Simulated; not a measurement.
# From contact to tunnelling in a linear B chain

How fast does the current decay across a gap in a linear B chain?

Calculated with an electronic-structure code; DFT RPBE, plane waves, PAW; relaxation of a chain's period, in the first sound run; inputs show where later runs differ.

## Step 1: The structure

The cell holds 1 atom: 1 B. Its edges and angles: a = 7.500 Å, b = 7.500 Å, c = 1.562 Å, α = 90.0°, β = 90.0°, γ = 90.0°. Vacuum lies along a and b. The structure's axis is c.

Structure file:

```cif
data_structure
_symmetry_space_group_name_H-M 'P 1'
_symmetry_Int_Tables_number 1
_cell_length_a 7.5000
_cell_length_b 7.5000
_cell_length_c 1.5624
_cell_angle_alpha 90.000
_cell_angle_beta 90.000
_cell_angle_gamma 90.000
_cell_volume 87.89
loop_
_atom_site_label
_atom_site_type_symbol
_atom_site_fract_x
_atom_site_fract_y
_atom_site_fract_z
_atom_site_occupancy
B1 B 0.50000 0.50000 0.00000 1
```

## Step 2: The relaxed wire

Band widths follow the bond lengths, so the chain is relaxed first. The atoms and the third cell vector are free; the box across stays fixed as vacuum. Moments are seeded so that a magnetic state can form if it lies lower. A Fermi-Dirac smearing is set since the result may be a metal. The pressure printed is a third of the stress's trace over the whole box, vacuum included; only the stress along the axis is relaxed.

Contents of input.yaml:

```yaml
crystal:
  lattice:
    - [7.5, 0.0, 0.0]
    - [0.0, 7.5, 0.0]
    - [0.0, 0.0, 1.5624]
  atoms:
    - { symbol: B, position: [0.5, 0.5, 0.0], spin: 0.3 }
magnetization:
  spin_polarized: true
kpoints:
  mp_grid: { grid: [1, 1, 52] }
scf:
  occupations: { method: fermi_dirac, width: 0.05 }
hamiltonian:
  xc: rpbe
relax:
  cell: { fix: [a, b, alpha, beta, gamma] }
  max_steps: 60
```

Command:

```
$ dft run input.yaml --threads 4 --pin off --max-ram 8192MiB --backend cpu --events-out ev --progress --plain --runs-dir out
```

Numbers of over 12 decimals in the logs are rounded to 6 here.

Log:

```text
Engine: dft, x86_64-unknown-linux-gnu
Pseudopotentials: kind: paw
Pseudopotential: B, paw, valence charge 3, recommended cutoff 420 eV (normal), B.paw
Functional definition: RPBE
  parameter kappa = 0.804
  parameter beta = 0.066725
  exchange = rpbe_x(kappa = kappa, mu = beta*pi^2/3)
  correlation = pbe_c(beta = beta)
Crystal: 1 atoms, lattice volume = 87.885 Å³
Basis set: ecut = 420 eV, 1733 PW (Γ), exchange–correlation on 108×108×24 points (8 copies of the dense FFT grid, shifted against one another)
Bands: 6, of which v1, the nominal top of the filled ones, is band 2 counted from 1 (1 counted from 0)
Symmetry: 16 space group operations
Space group: P4/mmm (ITA 123), of the structure as read, at distance tolerance 4.4e-5 Å
Magnetic group: BNS 123.339 (UNI 999), of the structure as read, at distance tolerance 4.4e-5 Å
k-points: 27 of 52
Non-local potential: B, projectors of the file, l = 0: 2, l = 1: 2, l = 2: 1
PAW form: soft (Blöchl's): semilocal exchange-correlation on the pseudo side does not see the compensation charge
PAW frozen core: B, regenerated for the run's functional, and the local potential with it (the file was generated under x = pbe(κ = 0.804, μ = 0.219515), c = pbe(β = 0.066725))
PAW one-centre angular grid: B, 110 points (default); XC on 64 Gauss nodes
Initial density: superposition of atomic densities (neutral atoms: chi_scale 0, normalization atom)
Starting moments: Σ|m| = 0.3 μB on 1 of 1 site
Initial wavefunctions: pseudopotential atomic-orbital guess
Functional: x = rpbe, c = pbe(β = 0.066725)
SCF iter   1: F=—  HF=-156.131832 eV  |F-HF|=—  |Δ(HF+E_count)|=         —  Δρ=2.32e-2 (↑1.90e-2 ↓2.32e-2)  dr2=1.60e0  dr2_m=8.91e-3  M=0.127 μB ∫|m|=0.127 μB  β_m=0.30  ethr=3.10e-3  ⟨swp⟩=6.4  Hψ=2918  notcnv=0
preconditioner: auto → none  [insulator: Δε(μ)=0.142 eV  Ē_g=14.078 eV  σ=0.050 eV  W_gap=0.61  n_scr=8 (ndim 8)  ℏωp=6.9 eV  f_vac=0.588  D(μ)=0.54/eV (n_scr^D=4)  ε∞_Penn≈1.2]
SCF iter   2: F=—  HF=-155.679491 eV  |F-HF|=—  |Δ(HF+E_count)|=   4.52e-1  Δρ=1.44e-2 (↑1.13e-2 ↓1.44e-2)  dr2=5.18e-1  dr2_m=5.97e-3  M=0.110 μB ∫|m|=0.110 μB  β_m=0.30  ethr=3.10e-3  ⟨swp⟩=2.5  Hψ=1050  notcnv=0  defer=33
preconditioner: auto → LDOS  [metal: Δε(μ)=0.086 eV  Ē_g=13.271 eV  σ=0.050 eV  W_gap=0.41  n_scr=8 (ndim 8)  ℏωp=6.9 eV  f_vac=0.620  D(μ)=0.68/eV (n_scr^D=8)]
spin=Collinear: LDOS preconditioning applied to the charge; magnetization (m = ρ↑ − ρ↓) channel mixes plain (no charge-response kernel on spin).
SCF iter   3: F=—  HF=-155.489520 eV  |F-HF|=—  |Δ(HF+E_count)|=   1.90e-1  Δρ=3.75e-3 (↑3.75e-3 ↓3.04e-3)  dr2=1.63e-2  dr2_m=4.14e-3  M=0.089 μB ∫|m|=0.089 μB  β_m=0.30  ethr=3.10e-3  ⟨swp⟩=2.7  Hψ=633  notcnv=0  defer=33
SCF iter   4: F=—  HF=-155.489606 eV  |F-HF|=—  |Δ(HF+E_count)|=   8.55e-5  Δρ=2.68e-3 (↑2.68e-3 ↓2.54e-3)  dr2=6.01e-3  dr2_m=2.74e-3  M=0.071 μB ∫|m|=0.072 μB  β_m=0.30  ethr=5.44e-4  ⟨swp⟩=2.0  Hψ=596  notcnv=0  defer=33
SCF iter   5: F=—  HF=-155.491584 eV  |F-HF|=—  |Δ(HF+E_count)|=   1.98e-3  Δρ=1.63e-3 (↑1.63e-3 ↓1.51e-3)  dr2=1.73e-4  dr2_m=1.83e-3  M=0.055 μB ∫|m|=0.056 μB  β_m=0.30  ethr=2.00e-4  ⟨swp⟩=2.1  Hψ=495  notcnv=0  defer=33
SCF iter   6: F=—  HF=-155.493380 eV  |F-HF|=—  |Δ(HF+E_count)|=   1.80e-3  Δρ=1.30e-3 (↑1.30e-3 ↓1.28e-3)  dr2=5.49e-5  dr2_m=1.27e-3  M=0.042 μB ∫|m|=0.043 μB  β_m=0.30  ethr=5.75e-6  ⟨swp⟩=2.7  Hψ=481  notcnv=0  defer=33
SCF iter   7: F=—  HF=-155.494750 eV  |F-HF|=—  |Δ(HF+E_count)|=   1.37e-3  Δρ=1.05e-3 (↑1.04e-3 ↓1.05e-3)  dr2=6.89e-7  dr2_m=8.74e-4  M=0.032 μB ∫|m|=0.033 μB  β_m=0.30  ethr=1.83e-6  ⟨swp⟩=2.0  Hψ=605  notcnv=0  defer=33
SCF iter   8: F=—  HF=-155.495515 eV  |F-HF|=—  |Δ(HF+E_count)|=   7.64e-4  Δρ=8.54e-4 (↑8.53e-4 ↓8.54e-4)  dr2=2.22e-7  dr2_m=5.87e-4  M=0.025 μB ∫|m|=0.026 μB  β_m=0.30  ethr=2.30e-8  ⟨swp⟩=3.0  Hψ=462  notcnv=0  defer=33
Mixer restart at iter 8: flushing history
spin-set hold released at iteration 8 (site moments contracting): the magnetisation degrees of freedom join the quasi-Newton model from the next iteration; the mixer history was flushed
SCF iter   9: F=—  HF=-155.496047 eV  |F-HF|=—  |Δ(HF+E_count)|=   5.32e-4  Δρ=6.92e-4 (↑6.92e-4 ↓6.92e-4)  dr2=1.28e-7  dr2_m=3.86e-4  M=0.019 μB ∫|m|=0.020 μB  β_m=0.51  ethr=7.41e-9  ⟨swp⟩=3.1  Hψ=463  notcnv=0  defer=33
SCF iter  10: F=—  HF=-155.497057 eV  |F-HF|=—  |Δ(HF+E_count)|=   1.01e-3  Δρ=1.24e-4 (↑1.24e-4 ↓1.24e-4)  dr2=9.89e-10  dr2_m=1.24e-5  M=0.003 μB ∫|m|=0.004 μB  β_m=0.79  ethr=4.26e-9  ⟨swp⟩=3.8  Hψ=534  notcnv=0  defer=33
SCF iter  11: F=—  HF=-155.497106 eV  |F-HF|=—  |Δ(HF+E_count)|=   4.94e-5  Δρ=2.95e-5 (↑2.94e-5 ↓2.95e-5)  dr2=1.53e-10  dr2_m=6.97e-7  M=0.001 μB ∫|m|=0.001 μB  β_m=0.89  ethr=3.30e-11  ⟨swp⟩=4.1  Hψ=616  notcnv=0  defer=33
SCF iter  12: F=—  HF=-155.497109 eV  |F-HF|=—  |Δ(HF+E_count)|=   2.51e-6  Δρ=5.54e-7 (↑5.54e-7 ↓5.45e-7)  dr2=1.32e-12  dr2_m=2.43e-10  M=0.000 μB ∫|m|=0.000 μB  β_m=0.95  ethr=5.11e-12  ⟨swp⟩=4.8  Hψ=775  notcnv=0
SCF iter  13: F=-155.497109 eV  HF=-155.497109 eV  |F-HF|=8.53e-12  |Δ(HF+E_count)|=   1.29e-9  Δρ=5.50e-8 (↑4.44e-8 ↓5.50e-8)  dr2=1.54e-13  dr2_m=1.98e-12  M=0.000 μB ∫|m|=0.000 μB  ethr=1.00e-12  ⟨swp⟩=3.0  Hψ=617  notcnv=0
WARN: the starting moments were not kept: the SCF closed with an absolute magnetisation of 1.0e-6 μB, where they sum to 0.3 μB in size (1 site). That is at most 0.1 of that sum. Measured as dr2_m measures the in/out step, that magnetisation stands 1.7e-13 eV from none, at or under the dr2_threshold of 1.0e-7 eV: it is no larger than a step whose dr2_m would equal this threshold. The system may hold no moment; this SC [...]
SCF 1 converged in 13 iterations: F = -155.497109 eV  dr2 = 1.54e-13
  greatest PAW one-centre occupation: 0.595 electrons in one spin orbital (limit 2), on the B atom at site 0 (counted from 0), in its partial waves of l = 0
relax step   1: F+E_penalty+E_count = -155.49710884 eV  Δ(F+E_penalty+E_count) = +0.000e0 eV  max|allowed force component| = 0.000e0 eV/Å  Δτ_max = 0.0000 Å  P = -0.123 GPa  Ω = 87.885 Å³  fix = [a, b, alpha, beta, gamma]  reactions: a +0.066, b +0.066 GPa  (13 SCF iters, dr2 threshold 1.00e-7 eV, accepted)
Crystal: 1 atoms, lattice volume = 87.672 Å³
Initial density: handed on by an earlier stage of this run
Starting moments: Σ|m| = 0.3 μB on 1 of 1 site; this step starts from the density that it was given
Initial wavefunctions: those handed on with the density
iter 1 solved again at ethr=3.25e-6 eV; its pass at ethr=3.10e-3 eV (dr2=9.74e-5 eV) is discarded
[...]
Crystal: 1 atoms, lattice volume = 87.546 Å³
iter 1 solved again at ethr=1.15e-6 eV; its pass at ethr=3.10e-3 eV (dr2=3.44e-5 eV) is discarded
SCF iter   1: F=—  HF=-155.497708 eV  |F-HF|=—  |Δ(HF+E_count)|=         —  Δρ=1.01e-4 (↑9.17e-5 ↓1.01e-4)  dr2=4.00e-5  dr2_m=4.22e-8  M=0.000 μB ∫|m|=0.000 μB  β_m=0.30  ethr=1.15e-6  ⟨swp⟩=2.0  Hψ=3367  notcnv=0
preconditioner: auto → none  [insulator: Δε(μ)=0.285 eV  Ē_g=12.468 eV  σ=0.050 eV  W_gap=0.89  n_scr=8 (ndim 8)  ℏωp=6.9 eV  f_vac=0.646  D(μ)=0.32/eV (n_scr^D=0)  ε∞_Penn≈1.3]
SCF iter   2: F=—  HF=-155.497696 eV  |F-HF|=—  |Δ(HF+E_count)|=   1.26e-5  Δρ=5.77e-5 (↑5.10e-5 ↓5.77e-5)  dr2=1.10e-5  dr2_m=2.30e-8  M=0.000 μB ∫|m|=0.000 μB  β_m=0.47  ethr=1.15e-6  ⟨swp⟩=1.4  Hψ=373  notcnv=0
SCF iter   3: F=—  HF=-155.497691 eV  |F-HF|=—  |Δ(HF+E_count)|=   4.58e-6  Δρ=7.42e-6 (↑6.55e-6 ↓7.42e-6)  dr2=6.20e-8  dr2_m=3.53e-9  M=0.000 μB ∫|m|=0.000 μB  β_m=0.67  ethr=3.66e-7  ⟨swp⟩=2.0  Hψ=404  notcnv=0
iter 4 did not close the SCF: its close was put off for a magnetic moment that had not settled (scf_convergence_deferred on its scf_iter line)
SCF iter   4: F=-155.497691 eV  HF=-155.497691 eV  |F-HF|=6.37e-12  |Δ(HF+E_count)|=   4.01e-9  Δρ=7.80e-7 (↑7.80e-7 ↓4.65e-7)  dr2=9.94e-10  dr2_m=1.47e-10  M=0.000 μB ∫|m|=0.000 μB  β_m=0.84  ethr=2.07e-9  ⟨swp⟩=2.7  Hψ=1008  notcnv=0
iter 5 did not close the SCF: its close was put off for a magnetic moment that had not settled (scf_convergence_deferred on its scf_iter line)
SCF iter   5: F=-155.497691 eV  HF=-155.497691 eV  |F-HF|=3.68e-11  |Δ(HF+E_count)|=  3.00e-10  Δρ=1.51e-7 (↑1.51e-7 ↓1.33e-7)  dr2=5.21e-12  dr2_m=1.49e-11  M=0.000 μB ∫|m|=0.000 μB  β_m=0.92  ethr=3.31e-11  ⟨swp⟩=1.2  Hψ=901  notcnv=0
SCF iter   6: F=-155.497691 eV  HF=-155.497691 eV  |F-HF|=1.11e-12  |Δ(HF+E_count)|=  5.39e-11  Δρ=2.71e-8 (↑2.52e-8 ↓2.71e-8)  dr2=1.72e-13  dr2_m=5.24e-13  M=0.000 μB ∫|m|=0.000 μB  ethr=1.00e-12  ⟨swp⟩=1.0  Hψ=900  notcnv=0
the starting moments were not kept: the SCF closed with an absolute magnetisation of 7.7e-7 μB, where they sum to 0.3 μB in size (1 site). That is at most 0.1 of that sum. Measured as dr2_m measures the in/out step, that magnetisation stands 1.5e-13 eV from none, at or under the dr2_threshold of 8.7e-8 eV: it is no larger than a step whose dr2_m would equal this threshold.
SCF 3 converged in 6 iterations: F = -155.497691 eV  dr2 = 1.72e-13
  greatest PAW one-centre occupation: 0.598 electrons in one spin orbital (limit 2), on the B atom at site 0 (counted from 0), in its partial waves of l = 0
relax step   3: F+E_penalty+E_count = -155.49769108 eV  Δ(F+E_penalty+E_count) = -9.166e-5 eV  max|allowed force component| = 0.000e0 eV/Å  Δτ_max = 0.0000 Å  P = +0.045 GPa  Ω = 87.546 Å³  energy of the carried Pulay correction = +5.203e-5 eV  fix = [a, b, alpha, beta, gamma]  reactions: a +0.066, b +0.066 GPa  (6 SCF iters, dr2 threshold 8.65e-8 eV, accepted)
Initial wavefunctions: pseudopotential atomic-orbital guess (no wavefunctions were taken with the density)
iter 1 solved again at ethr=3.73e-7 eV; its pass at ethr=3.10e-3 eV (dr2=1.12e-5 eV) is discarded
SCF iter   1: F=—  HF=-155.497649 eV  |F-HF|=—  |Δ(HF+E_count)|=         —  Δρ=2.73e-6 (↑2.73e-6 ↓2.73e-6)  dr2=2.53e-9  dr2_m=5.15e-13  M=0.000 μB ∫|m|=0.000 μB  β_m=0.30  ethr=3.73e-7  ⟨swp⟩=3.1  Hψ=3814  notcnv=0
eigensolver tolerance schedule: the retry pair's looser diagonalisation over-reported the residual by 4421.13 of it (diagonalisation noise at 1.14 of the residual, at the tolerance the schedule requests for it); recorded, not acted on — ethr = c·dr2/N_el stays at c = 1.0e-1
preconditioner: auto → none  [insulator: Δε(μ)=0.285 eV  Ē_g=12.460 eV  σ=0.050 eV  W_gap=0.89  n_scr=8 (ndim 8)  ℏωp=6.9 eV  f_vac=0.646  D(μ)=0.32/eV (n_scr^D=0)  ε∞_Penn≈1.3]
SCF iter   2: F=—  HF=-155.497649 eV  |F-HF|=—  |Δ(HF+E_count)|=   2.06e-7  Δρ=1.92e-6 (↑1.92e-6 ↓1.91e-6)  dr2=1.23e-9  dr2_m=3.42e-13  M=0.000 μB ∫|m|=0.000 μB  β_m=0.64  ethr=8.45e-11  ⟨swp⟩=2.3  Hψ=436  notcnv=0
SCF iter   3: F=—  HF=-155.497649 eV  |F-HF|=—  |Δ(HF+E_count)|=   6.97e-9  Δρ=1.00e-7 (↑1.00e-7 ↓9.63e-8)  dr2=3.28e-11  dr2_m=2.44e-14  M=0.000 μB ∫|m|=0.000 μB  β_m=0.55  ethr=4.11e-11  ⟨swp⟩=2.0  Hψ=406  notcnv=0
SCF iter   4: F=-155.497649 eV  HF=-155.497649 eV  |F-HF|=3.69e-13  |Δ(HF+E_count)|=  7.31e-11  Δρ=3.67e-8 (↑3.67e-8 ↓3.23e-8)  dr2=4.85e-12  dr2_m=1.23e-14  M=0.000 μB ∫|m|=0.000 μB  ethr=1.00e-12  ⟨swp⟩=5.3  Hψ=856  notcnv=0
the starting moments were not kept: the SCF closed with an absolute magnetisation of 1.2e-7 μB, where they sum to 0.3 μB in size (1 site). That is at most 0.1 of that sum. Measured as dr2_m measures the in/out step, that magnetisation stands 3.7e-15 eV from none, at or under the dr2_threshold of 1.0e-11 eV: it is no larger than a step whose dr2_m would equal this threshold.
SCF 4 converged in 4 iterations: F = -155.497649 eV  dr2 = 4.85e-12
relax step   4: F+E_penalty+E_count = -155.49764886 eV  Δ(F+E_penalty+E_count) = +4.222e-5 eV  max|allowed force component| = 0.000e0 eV/Å  Δτ_max = 0.0000 Å  P = +0.044 GPa  Ω = 87.546 Å³  fix = [a, b, alpha, beta, gamma]  reactions: a +0.066, b +0.066 GPa  stress off target by 3.11e-4 GPa on what of the cell is left free  SCF on the basis re-selected at this cell (its energy is not comparable with the rows above)  (4 SCF iters)
basis re-selected at this cell: Δ(F+E_penalty+E_count) = +4.222e-5 eV, ΔP = -0.001 GPa vs the last step (what re-selecting the basis moved, of the pressure what is left beyond the Pulay correction that the steps carried, after the strain that the cell walked since its last selection, with what the two solves' SCF thresholds leave and, on support functions, any second-order correction that the steps lacked; it is no measure of the basis error at this ecutwfc). This SCF's stress stands 3.11e-4 GPa from its target on what of the cell is left free (relax.cell.stress_tol is 5.00e-2 GPa) and its largest allowed force component is 0.00e0 eV/Å (relax.f_tol is 1.00e-2 eV/Å): [rest of the remark cut]
SCF converged after 4 iterations
Magnetization: 0.0000 μB (1.5000 up, 1.5000 down)
Absolute magnetization: 0.0000 μB (∫|ρ↑−ρ↓|, with the PAW one-centre terms)
Spin contamination: 0.0000 ħ² per cell (⟨S²⟩ above its minimum at these occupations)
Per-site moments (μB) at R_I (Å): [(1.7486003856130445e-8, 0.642002)]
Free energy (F): -155.497649 eV
Harris-Foulkes:  -155.497649 eV  (|F-HF|=3.69e-13)
Internal energy: -155.494360 eV  (E = F + TS)
E sigma→0 (E₀):  -155.496004 eV
Entropy (-TS):   -0.003289 eV (-3.289 meV/atom)
Fermi energy:    -4.428570 eV
--- Per-component energies (eV) ---
  E_band       = -25.264200
  E_kinetic    = 43.480849
  E_local      = -184.827941  (includes V_loc(G=0)·N_el)
  E_nonlocal   = 13.161499
  E_hartree    = 70.076851
  E_xc         = -29.772685
  E_vxc        = -34.693348  (∫ρ·V_xc dr)
  E_paw        = -79.766585  (= ΣΔE_a)
  E_vpaw       = -2.538988  (= ΣTr[D̂ρ^β])
  E_aug_tail   = -0.000002  (compensation charges beyond the density's cutoff)
  E_ewald      = 12.164228
  E_core_change = -0.010575  (= ΣΔE_core)
  E_smearing   = -0.003289  (= −TS)
  E_closure    = 0.000000  (closes the sum)
  Σ components = -155.497649   (vs F -155.497649, Δ=0.00e0)
--- Forces (eV/Å), atoms counted from 1 ---
  atom   1  B      0.00000000     0.00000000     0.00000000
  max |Σ_I F_I| component: 0.00e0 eV/Å
--- Stress (GPa, compression-positive) ---
        0.065556       0.000000       0.000000
        0.000000       0.065556       0.000000
        0.000000       0.000000       0.000311
  P = ⅓ Tr σ = 0.0438 GPa (0.438 kbar)
--- Relaxed structure (3 steps of the walk, 3 accepted, 1 SCFs on fresh bases) ---
  F+E_penalty+E_count = -155.49764886 eV   max|allowed force component| = 0.000e0 eV/Å   (the final SCF, on the basis selected at the relaxed cell)
  cell:  # Å, volume = 87.5457 Å³
    - [7.5, 0.0, 0.0]
    - [0.0, 7.5, 0.0]
    - [0.0, 0.0, 1.556368]
  atoms:
    - { symbol: B, position: [0.5, 0.5, 0.0] }
```

Elapsed: 3.8 s, on 4 threads of Intel Xeon Platinum 8259CL at 2.50GHz (Skylake/Cascade Lake), shared host; peak memory 0.39 GiB.

The steps of the relaxation:

| step | energy less that of the first step (eV) | largest force component (eV/Å) | pressure (GPa) | volume (Å³) |
| --- | --- | --- | --- | --- |
| 1 | 0.0000 | 0.0000 | -0.12 | 87.89 |
| 2 | -0.0005 | 0.0000 | -0.02 | 87.67 |
| 3 | -0.0006 | 0.0000 | 0.04 | 87.55 |
| 4* | -0.0005 | 0.0000 | 0.04 | 87.55 |

Relaxation steps marked * repeat the geometry before them on a plane-wave basis chosen anew for their cell, so energy and pressure can jump there.

| cell as run | before | after | change |
| --- | --- | --- | --- |
| c (Å) | 1.562 | 1.556 | -0.4 % |

The relaxed structure:

```xyz
1
Lattice="7.5000 0.0000 0.0000 0.0000 7.5000 0.0000 0.0000 0.0000 1.5564" Properties=species:S:1:pos:R:3
B     3.7500    3.7500    0.0000
```

This step gave:

- energy at zero smearing: -155.4960 eV
- cell length along the wire: 1.556 Å

The cell's length comes to 1.556 Å with no moment.

(Continued in part 2 of 4.)

[Logs are printed without paths, hosts, clocks, repeated set-up lines and the standing remarks that a program may print on its own settings, such as how far it seeks lower states.]

[Hosts, paths, dates, database ids (printed as entryN), source tags and the programs' standing remarks are cut or masked in the printed files.]
